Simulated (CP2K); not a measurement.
## Core excitations of isoxazole

Aim: the absorption lines of gas-phase isoxazole (C K and N K edges), atom by atom, and how they depend on functional, basis and the core-level correction.

Main program and level: CP2K 2026.2; linear-response TDDFT with core-valence separation, all-electron GAPW.

Most raw output is cut from this account.

## (1) The starting structure

Bond lengths: C1–C2 1.370 Å, C2–O3 1.357 Å, O3–N4 1.387 Å, C1–C5 1.406 Å, N4–C5 1.335 Å, C1–H6 1.079 Å, C2–H7 1.080 Å, C5–H8 1.081 Å. Angles: C1–C2–O3 109.6°, C1–C2–H7 134.8°, O3–C2–H7 115.6°, C2–C1–C5 103.8°, C2–C1–H6 127.5°, C5–C1–H6 128.7°, C2–O3–N4 109.2°, O3–N4–C5 105.2°, C1–C5–N4 112.1°, C1–C5–H8 129.1°, N4–C5–H8 118.9°.

## (2) Geometry

The start structure is a rough guess, built from the bonding pattern.

Input file run.inp:

```
&GLOBAL
  PROJECT mol
  RUN_TYPE GEO_OPT
  PRINT_LEVEL LOW
  PREFERRED_DIAG_LIBRARY SCALAPACK
&END GLOBAL
&MOTION
  &GEO_OPT
    OPTIMIZER BFGS
    MAX_ITER 60
    MAX_FORCE 6.0E-4
    MAX_DR 6.0E-3
    RMS_DR 3.0E-3
  &END GEO_OPT
&END MOTION
&FORCE_EVAL
  &DFT
    BASIS_SET_FILE_NAME BASIS_MOLOPT_UZH
    POTENTIAL_FILE_NAME POTENTIAL_UZH
    CHARGE 0
    &MGRID
      CUTOFF 320
      REL_CUTOFF 40
    &END MGRID
    &SCF
      EPS_SCF 1.0E-6
      MAX_SCF 60
    &END SCF
    &XC
      &XC_FUNCTIONAL PBE
      &END XC_FUNCTIONAL
    &END XC
  &END DFT
  &SUBSYS
    &CELL
      ABC 12 12 12
      PERIODIC XYZ
    &END CELL
    &TOPOLOGY
      &CENTER_COORDINATES
      &END CENTER_COORDINATES
    &END TOPOLOGY
    &COORD
      C     0.101900    0.707200   -0.317500
      C    -1.087100    0.126300    0.038500
      O    -0.854600   -1.106100    0.556500
      N     0.509700   -1.355600    0.547900
      C     1.063600   -0.260400    0.022000
      H     0.251500    1.681700   -0.755800
      H    -2.123100    0.427300   -0.003600
      H     2.138100   -0.220400   -0.088000
    &END COORD
    &KIND C
      BASIS_SET TZV2P-MOLOPT-PBE-GTH-q4
      POTENTIAL GTH-PBE-q4
    &END KIND
    &KIND O
      BASIS_SET TZV2P-MOLOPT-PBE-GTH-q6
      POTENTIAL GTH-PBE-q6
    &END KIND
    &KIND N
      BASIS_SET TZV2P-MOLOPT-PBE-GTH-q5
      POTENTIAL GTH-PBE-q5
    &END KIND
    &KIND H
      BASIS_SET TZV2P-MOLOPT-PBE-GTH-q1
      POTENTIAL GTH-PBE-q1
    &END KIND
  &END SUBSYS
&END FORCE_EVAL
```

Command:

```
$ OMP_NUM_THREADS=2 cp2k.psmp -i run.inp -o run.out
```

It took 2.4 min on 2 threads of Arm Neoverse V1, shared host; peak memory 0.99 GiB; 4.1 min of CPU time.

The optimisation converged. Bond lengths (Å): C1–C2 1.364, C1–C5 1.424, C2–O3 1.355, O3–N4 1.416, N4–C5 1.321, C–H 1.083 to 1.087.

## (3) C K edge, PBEh(45%), aug-cc-pVDZ

One atom of each bonding pattern is excited: C1 (bonded to 2 C and H), C2 (bonded to C, O and H) and C5 (bonded to C, N and H).

Input file run.inp:

```
&GLOBAL
  PROJECT mol
  RUN_TYPE ENERGY
  PRINT_LEVEL LOW
  PREFERRED_DIAG_LIBRARY SCALAPACK
&END GLOBAL
&FORCE_EVAL
  &DFT
    BASIS_SET_FILE_NAME EMSL_BASIS_SETS
    POTENTIAL_FILE_NAME POTENTIAL
    AUTO_BASIS RI_XAS MEDIUM
    CHARGE 0
    &MGRID
      CUTOFF 300
      REL_CUTOFF 50
      NGRIDS 5
    &END MGRID
    &QS
      METHOD GAPW
    &END QS
    &POISSON
      PERIODIC NONE
      PSOLVER WAVELET
    &END POISSON
    &SCF
      SCF_GUESS ATOMIC
      EPS_SCF 1.0E-07
      MAX_SCF 60
    &END SCF
    &XC
      &XC_FUNCTIONAL
        &HYB_GGA_XC_PBEH
          _BETA 0.45
        &END HYB_GGA_XC_PBEH
      &END XC_FUNCTIONAL
      &HF
        FRACTION 0.45
        &MEMORY
          MAX_MEMORY 3000
        &END MEMORY
      &END HF
    &END XC
    &XAS_TDP
      &DONOR_STATES
        DEFINE_EXCITED BY_INDEX
        ATOM_LIST 1 2 5
        STATE_TYPES 1s 1s 1s
        N_SEARCH 5
        LOCALIZE
      &END DONOR_STATES
      TAMM_DANCOFF T
      N_EXCITED 30
      GRID C 150 200
      &KERNEL
        RI_REGION 3
        &XC_FUNCTIONAL
          &HYB_GGA_XC_PBEH
            _BETA 0.45
          &END HYB_GGA_XC_PBEH
        &END XC_FUNCTIONAL
        &EXACT_EXCHANGE
          FRACTION 0.45
        &END EXACT_EXCHANGE
      &END KERNEL
    &END XAS_TDP
    &LOCALIZE
    &END LOCALIZE
  &END DFT
  &SUBSYS
    &CELL
      ABC 13 13 13
      PERIODIC NONE
    &END CELL
    &TOPOLOGY
      &CENTER_COORDINATES
      &END CENTER_COORDINATES
    &END TOPOLOGY
    &COORD
      C     0.086438    0.710866   -0.321140
      C    -1.087220    0.117103    0.039659
      O    -0.853639   -1.111515    0.560975
      N     0.541649   -1.354293    0.549940
      C     1.066676   -0.261486    0.025378
      H     0.228974    1.689474   -0.762009
      H    -2.128914    0.417211   -0.003013
      H     2.146036   -0.207360   -0.089791
    &END COORD
    &KIND C
      BASIS_SET aug-cc-pVDZ
      POTENTIAL ALL
    &END KIND
    &KIND O
      BASIS_SET aug-cc-pVDZ
      POTENTIAL ALL
    &END KIND
    &KIND N
      BASIS_SET aug-cc-pVDZ
      POTENTIAL ALL
    &END KIND
    &KIND H
      BASIS_SET aug-cc-pVDZ
      POTENTIAL ALL
    &END KIND
  &END SUBSYS
&END FORCE_EVAL
```

Elapsed: 61 s, on 2 threads; peak memory 1.5 GiB.

142 basis functions. The leading line of an atom is its first one with 35 % of the strongest within 2.5 eV of its lowest line over the strength cut. The first lines with a strength over 0.0015, states within 0.01 eV together:

| atom | energy (eV) | states | strength, one atom |
| --- | --- | --- | --- |
| C1 (bonded to 2 C and H) | 282.06 | 1 | 0.0375 |
|  | 283.81 | 1 | 0.0160 |
|  | 284.40 | 1 | 0.0106 |
|  | 285.69 | 1 | 0.0023 |
|  | 286.05 | 1 | 0.0022 |
|  | 286.17 | 1 | 0.0060 |
|  | 286.36 | 1 | 0.0037 |
| C2 (bonded to C, O and H) | 282.43 | 1 | 0.0578 |
|  | 286.03 | 1 | 0.0158 |
|  | 286.81 | 1 | 0.0032 |
|  | 286.91 | 1 | 0.0106 |
|  | 287.12 | 1 | 0.0049 |
|  | 287.72 | 1 | 0.0036 |
|  | 287.81 | 1 | 0.0028 |
| C5 (bonded to C, N and H) | 281.96 | 1 | 0.0526 |
|  | 285.17 | 1 | 0.0092 |
|  | 285.28 | 1 | 0.0119 |
|  | 286.25 | 1 | 0.0020 |
|  | 286.56 | 1 | 0.0017 |
|  | 286.93 | 1 | 0.0028 |
|  | 287.04 | 1 | 0.0037 |

On this uncorrected scale the thresholds (GW2X ionisation energy less its shift, from the run below) lie at C1 286.5, C2 288.2 and C5 287.3 eV; lines above them are discretised continuum.

Broadened with Gaussians of full width 0.5 eV, alike atoms added (oscillator strength per eV; rows of zeros left out):

| E (eV) | sum | C1 | C2 | C5 |
| --- | --- | --- | --- | --- |
| 281.50 | 0.012 | 0.002 | 0.000 | 0.010 |
| 281.75 | 0.085 | 0.024 | 0.001 | 0.061 |
| 282.00 | 0.177 | 0.067 | 0.014 | 0.097 |
| 282.25 | 0.162 | 0.048 | 0.075 | 0.039 |
| 282.50 | 0.116 | 0.009 | 0.103 | 0.004 |
| 282.75 | 0.036 | 0.000 | 0.036 | 0.000 |
| 283.00 | 0.003 | 0.000 | 0.003 | 0.000 |
| 283.25 | 0.001 | 0.001 | 0.000 | 0.000 |
| 283.50 | 0.010 | 0.010 | 0.000 | 0.000 |
| 283.75 | 0.029 | 0.029 | 0.000 | 0.000 |
| 284.00 | 0.024 | 0.024 | 0.000 | 0.000 |
| 284.25 | 0.019 | 0.019 | 0.000 | 0.000 |
| 284.50 | 0.018 | 0.018 | 0.000 | 0.000 |
| 284.75 | 0.009 | 0.005 | 0.000 | 0.003 |
| 285.00 | 0.022 | 0.000 | 0.000 | 0.022 |
| 285.25 | 0.039 | 0.001 | 0.000 | 0.038 |
| 285.50 | 0.023 | 0.003 | 0.001 | 0.018 |
| 285.75 | 0.022 | 0.007 | 0.012 | 0.003 |
| 286.00 | 0.047 | 0.016 | 0.029 | 0.002 |
| 286.25 | 0.043 | 0.020 | 0.018 | 0.005 |
| 286.50 | 0.027 | 0.013 | 0.008 | 0.006 |
| 286.75 | 0.050 | 0.018 | 0.023 | 0.009 |
| 287.00 | 0.067 | 0.023 | 0.030 | 0.013 |
| 287.25 | 0.038 | 0.014 | 0.015 | 0.009 |
| 287.50 | 0.036 | 0.011 | 0.011 | 0.014 |
| 287.75 | 0.052 | 0.010 | 0.021 | 0.021 |
| 288.00 | 0.046 | 0.013 | 0.015 | 0.018 |
| 288.25 | 0.044 | 0.021 | 0.007 | 0.015 |
| 288.50 | 0.037 | 0.014 | 0.014 | 0.009 |
| 288.75 | 0.033 | 0.006 | 0.022 | 0.004 |
| 289.00 | 0.040 | 0.005 | 0.031 | 0.004 |
| 289.25 | 0.044 | 0.005 | 0.033 | 0.006 |
| 289.50 | 0.037 | 0.005 | 0.016 | 0.016 |
| 289.75 | 0.034 | 0.007 | 0.004 | 0.022 |
| 290.00 | 0.023 | 0.009 | 0.005 | 0.010 |
| 290.25 | 0.017 | 0.007 | 0.007 | 0.003 |
| 290.50 | 0.020 | 0.003 | 0.005 | 0.012 |
| 290.75 | 0.036 | 0.003 | 0.003 | 0.029 |
| 291.00 | 0.027 | 0.004 | 0.002 | 0.022 |
| 291.25 | 0.015 | 0.007 | 0.001 | 0.007 |
| 291.50 | 0.012 | 0.007 | 0.003 | 0.002 |
| 291.75 | 0.010 | 0.003 | 0.006 | 0.001 |
| 292.00 | 0.013 | 0.006 | 0.006 | 0.002 |
| 292.25 | 0.041 | 0.023 | 0.013 | 0.005 |
| 292.50 | 0.065 | 0.026 | 0.027 | 0.012 |
| 292.75 | 0.043 | 0.008 | 0.024 | 0.011 |
| 293.00 | 0.025 | 0.002 | 0.015 | 0.008 |

## (4) GW2X correction, C K edge

Changed: GW2X switched on. The orbitals of the earlier run with this functional and basis are copied in, so most of the SCF is skipped.

run.inp: that of step 3 with these lines changed.

```diff
@@ -25,3 +25,3 @@
     &SCF
-      SCF_GUESS ATOMIC
+      SCF_GUESS RESTART
       EPS_SCF 1.0E-07
@@ -64,2 +64,4 @@
       &END KERNEL
+      &GW2X
+      &END GW2X
     &END XAS_TDP
```

Elapsed: 25 s, on 2 threads; peak memory 1.5 GiB.

The closing ENERGY line (-244.604 Ha) differs from the SCF total energy (-245.797 Ha); it is printed after the GW2X step and isn't used here.

Against PBEh(45%) in aug-cc-pVDZ, the leading lines move by +6.04 eV (C1, to 288.10), +5.95 eV (C2, to 288.38) and +6.15 eV (C5, to 288.11).

| atom | GW2X shift (eV) | core ionisation energy (eV) | leading line (eV) | term value (eV) |
| --- | --- | --- | --- | --- |
| C1 | 6.03 | 292.54 | 288.10 | 4.44 |
| C2 | 5.95 | 294.13 | 288.38 | 5.75 |
| C5 | 6.15 | 293.45 | 288.11 | 5.34 |

## (5) N K edge, PBEh(45%), aug-cc-pVDZ

One atom of each bonding pattern is excited: N4 (bonded to C and O).

run.inp: that of step 4 with these lines changed.

```diff
@@ -45,4 +45,4 @@
         DEFINE_EXCITED BY_INDEX
-        ATOM_LIST 1 2 5
-        STATE_TYPES 1s 1s 1s
+        ATOM_LIST 4
+        STATE_TYPES 1s
         N_SEARCH 5
@@ -52,3 +52,3 @@
       N_EXCITED 30
-      GRID C 150 200
+      GRID N 150 200
       &KERNEL
@@ -64,4 +64,2 @@
       &END KERNEL
-      &GW2X
-      &END GW2X
     &END XAS_TDP
```

It took 15 s on 2 threads; peak memory 1.5 GiB; 25 s of CPU time.

142 basis functions. The leading line of an atom is its first one with 35 % of the strongest within 2.5 eV of its lowest line over the strength cut. The first lines with a strength over 0.0015, states within 0.01 eV together:

| atom | energy (eV) | states | strength, one atom |
| --- | --- | --- | --- |
| N4 (bonded to C and O) | 396.20 | 1 | 0.0503 |
|  | 398.36 | 1 | 0.0682 |
|  | 400.90 | 1 | 0.0020 |
|  | 402.46 | 1 | 0.0032 |
|  | 403.58 | 2 | 0.0033 |
|  | 403.67 | 1 | 0.0031 |
|  | 403.78 | 1 | 0.0021 |

On this uncorrected scale the thresholds (GW2X ionisation energy less its shift, from the run below) lie at N4 402.2 eV; lines above them are discretised continuum.

Broadened with Gaussians of full width 0.5 eV, alike atoms added (oscillator strength per eV; rows of zeros left out):

| E (eV) | sum |
| --- | --- |
| 395.75 | 0.010 |
| 396.00 | 0.060 |
| 396.25 | 0.092 |
| 396.50 | 0.036 |
| 396.75 | 0.003 |
| 397.75 | 0.002 |
| 398.00 | 0.030 |
| 398.25 | 0.112 |
| 398.50 | 0.103 |
| 398.75 | 0.024 |
| 399.00 | 0.001 |
| 400.50 | 0.001 |
| 400.75 | 0.004 |
| 401.00 | 0.005 |
| 401.25 | 0.004 |
| 401.50 | 0.003 |
| 401.75 | 0.001 |
| 402.00 | 0.001 |
| 402.25 | 0.004 |
| 402.50 | 0.006 |
| 402.75 | 0.003 |
| 403.00 | 0.001 |
| 403.25 | 0.003 |
| 403.50 | 0.012 |
| 403.75 | 0.015 |
| 404.00 | 0.010 |
| 404.25 | 0.010 |
| 404.50 | 0.011 |
| 404.75 | 0.011 |
| 405.00 | 0.014 |
| 405.25 | 0.010 |
| 405.50 | 0.006 |
| 405.75 | 0.011 |
| 406.00 | 0.012 |
| 406.25 | 0.007 |
| 406.50 | 0.004 |
| 406.75 | 0.008 |
| 407.00 | 0.014 |
| 407.25 | 0.010 |
| 407.50 | 0.003 |
| 407.75 | 0.004 |
| 408.00 | 0.014 |
| 408.25 | 0.020 |

## (6) GW2X correction, N K edge

Changed: GW2X switched on. The orbitals of the earlier run with this functional and basis are copied in, so most of the SCF is skipped.

run.inp: that of step 5 with these lines changed.

```diff
@@ -64,2 +64,4 @@
       &END KERNEL
+      &GW2X
+      &END GW2X
     &END XAS_TDP
```

Run time: 17 s. Hardware: 2 threads; peak memory 1.5 GiB; 27 s of CPU time.

The closing ENERGY line (-244.604 Ha) differs from the SCF total energy (-245.797 Ha); it is printed after the GW2X step and isn't used here.

Against PBEh(45%) in aug-cc-pVDZ, the leading line moves by +5.01 eV, to 401.21 eV.

| atom | GW2X shift (eV) | core ionisation energy (eV) | leading line (eV) | term value (eV) |
| --- | --- | --- | --- | --- |
| N4 | 5.00 | 407.16 | 401.21 | 5.95 |

## (7) Another functional, C K edge

Changed: functional from PBEh(45%) to PBE.

run.inp: that of step 3 with these lines changed.

```diff
@@ -31,12 +31,5 @@
       &XC_FUNCTIONAL
-        &HYB_GGA_XC_PBEH
-          _BETA 0.45
-        &END HYB_GGA_XC_PBEH
+        &PBE
+        &END PBE
       &END XC_FUNCTIONAL
-      &HF
-        FRACTION 0.45
-        &MEMORY
-          MAX_MEMORY 3000
-        &END MEMORY
-      &END HF
     &END XC
@@ -56,9 +49,5 @@
         &XC_FUNCTIONAL
-          &HYB_GGA_XC_PBEH
-            _BETA 0.45
-          &END HYB_GGA_XC_PBEH
+          &PBE
+          &END PBE
         &END XC_FUNCTIONAL
-        &EXACT_EXCHANGE
-          FRACTION 0.45
-        &END EXACT_EXCHANGE
       &END KERNEL
```

Wall time 64 s (2 threads); peak memory 1.1 GiB.

Against PBEh(45%) in aug-cc-pVDZ, the leading lines move by -12.69 eV (C2, to 269.74) and -13.12 eV (C5, to 268.84); the strength of C2's goes from 0.0578 to 0.0211, so the two may not be the same state. For C1 the rule picks another line of the list in the two runs, so no shift is given. The next line of C2 over the strength cut lies 1.59 eV higher, against 3.60.

## (8) Another functional, N K edge

Changed: functional from PBEh(45%) to PBE0.

run.inp: that of step 5 with these lines changed.

```diff
@@ -25,3 +25,3 @@
     &SCF
-      SCF_GUESS RESTART
+      SCF_GUESS ATOMIC
       EPS_SCF 1.0E-07
@@ -32,3 +32,2 @@
         &HYB_GGA_XC_PBEH
-          _BETA 0.45
         &END HYB_GGA_XC_PBEH
@@ -36,3 +35,3 @@
       &HF
-        FRACTION 0.45
+        FRACTION 0.25
         &MEMORY
@@ -57,3 +56,2 @@
           &HYB_GGA_XC_PBEH
-            _BETA 0.45
           &END HYB_GGA_XC_PBEH
@@ -61,3 +59,3 @@
         &EXACT_EXCHANGE
-          FRACTION 0.45
+          FRACTION 0.25
         &END EXACT_EXCHANGE
```

Run time: 54 s. Hardware: 2 threads; peak memory 1.5 GiB; 90 s of CPU time.

Against PBEh(45%) in aug-cc-pVDZ, the leading line moves by -6.58 eV, to 389.62 eV; the strength of N4's goes from 0.0503 to 0.0405. The next line of N4 over the strength cut lies 2.49 eV higher, against 2.16.

## (9) Another basis, C K edge

Changed: basis from aug-cc-pVDZ to pc-1.

run.inp: that of step 3 with these lines changed.

```diff
@@ -88,3 +88,3 @@
     &KIND C
-      BASIS_SET aug-cc-pVDZ
+      BASIS_SET pc-1
       POTENTIAL ALL
@@ -92,3 +92,3 @@
     &KIND O
-      BASIS_SET aug-cc-pVDZ
+      BASIS_SET pc-1
       POTENTIAL ALL
@@ -96,3 +96,3 @@
     &KIND N
-      BASIS_SET aug-cc-pVDZ
+      BASIS_SET pc-1
       POTENTIAL ALL
@@ -100,3 +100,3 @@
     &KIND H
-      BASIS_SET aug-cc-pVDZ
+      BASIS_SET pc-1
       POTENTIAL ALL
```

The job ended after 44 s (2 threads; peak memory 1.2 GiB; 69 s of CPU time).

Against PBEh(45%) in aug-cc-pVDZ, the leading lines move by -0.34 eV (C1, to 281.72), -0.36 eV (C2, to 282.07) and -0.35 eV (C5, to 281.61); the strength of C1's goes from 0.0375 to 0.0407. The next line of C1 over the strength cut lies 1.83 eV higher, against 1.75.

| atom | energy (eV) | states | strength, one atom |
| --- | --- | --- | --- |
| C1 (bonded to 2 C and H) | 281.72 | 1 | 0.0407 |
|  | 283.55 | 1 | 0.0158 |
|  | 284.85 | 1 | 0.0214 |
|  | 286.55 | 1 | 0.0066 |
| C2 (bonded to C, O and H) | 282.07 | 1 | 0.0619 |
|  | 286.42 | 1 | 0.0305 |
|  | 286.61 | 1 | 0.0030 |
|  | 287.15 | 1 | 0.0230 |
| C5 (bonded to C, N and H) | 281.61 | 1 | 0.0563 |
|  | 284.88 | 1 | 0.0093 |
|  | 285.63 | 1 | 0.0217 |
|  | 286.87 | 1 | 0.0073 |

## (10) Another basis, N K edge

Changed: basis from aug-cc-pVDZ to 6-311G**.

run.inp: that of step 5 with these lines changed.

```diff
@@ -25,3 +25,3 @@
     &SCF
-      SCF_GUESS RESTART
+      SCF_GUESS ATOMIC
       EPS_SCF 1.0E-07
@@ -88,3 +88,3 @@
     &KIND C
-      BASIS_SET aug-cc-pVDZ
+      BASIS_SET 6-311G**
       POTENTIAL ALL
@@ -92,3 +92,3 @@
     &KIND O
-      BASIS_SET aug-cc-pVDZ
+      BASIS_SET 6-311G**
       POTENTIAL ALL
@@ -96,3 +96,3 @@
     &KIND N
-      BASIS_SET aug-cc-pVDZ
+      BASIS_SET 6-311G**
       POTENTIAL ALL
@@ -100,3 +100,3 @@
     &KIND H
-      BASIS_SET aug-cc-pVDZ
+      BASIS_SET 6-311G**
       POTENTIAL ALL
```

Elapsed: 41 s, on 2 threads; peak memory 1.2 GiB.

Against PBEh(45%) in aug-cc-pVDZ, the leading line moves by -0.46 eV, to 395.74 eV; the strength of N4's goes from 0.0503 to 0.0527.

| atom | energy (eV) | states | strength, one atom |
| --- | --- | --- | --- |
| N4 (bonded to C and O) | 395.74 | 1 | 0.0527 |
|  | 397.92 | 1 | 0.0721 |
|  | 400.64 | 1 | 0.0020 |
|  | 402.60 | 1 | 0.0064 |

## (11) The C K edge level by level

| level | exact exchange (%) | C1 (eV) | C2 (eV) | C5 (eV) |
| --- | --- | --- | --- | --- |
| PBE | 0 | 270.09* | 269.74 | 268.84 |
| PBEh(45%) | 45 | 282.06 | 282.43 | 281.96 |
| PBEh(45%) + GW2X | 45 | 288.10 | 288.38 | 288.11 |

Leading lines; a star marks one with a weaker line over the strength cut below it.

## (12) The N K edge level by level

| level | exact exchange (%) | N4 (eV) |
| --- | --- | --- |
| PBE0 | 25 | 389.62 |
| PBEh(45%) | 45 | 396.20 |
| PBEh(45%) + GW2X | 45 | 401.21 |

Leading lines.

## (13) Results

| Item | Value |
| --- | --- |
| C 1s ionisation energy, PBEh(45%) + GW2X | C1 292.54, C2 294.13 and C5 293.45 eV |
| N 1s ionisation energy, PBEh(45%) + GW2X | N4 407.16 eV |
| C K edge, leading lines, PBEh(45%) + GW2X | C1 288.10 eV, C2 288.38 eV and C5 288.11 eV |
| N K edge, leading lines, PBEh(45%) + GW2X | N4 401.21 eV |

In words: At PBEh(45%) + GW2X the leading lines run from C1 (bonded to 2 C and H) to C2 (bonded to C, O and H) over 0.28 eV. At the N K edge the leading line of N4 moves from 389.6 eV (PBE0) to 396.2 eV (PBEh(45%)); with GW2X it lies at 401.2 eV (PBEh(45%)). Lines are vertical, at one geometry, with no vibrational structure. GW2X ionisation energies and lines can be off by 1 to 2 eV either way, and a good line position may hide errors that cancel. These values hold no scalar relativity, about 0.1 eV for C 1s. Rydberg lines, and the discretised continuum above threshold, depend on the basis and the box.

[Logs are printed without paths, hosts, clocks, repeated set-up lines and the standing remarks that a program may print on its own settings, such as how far it seeks lower states.]

[Hosts, paths, dates, database ids (printed as entryN), source tags and the programs' standing remarks are cut or masked in the printed files.]
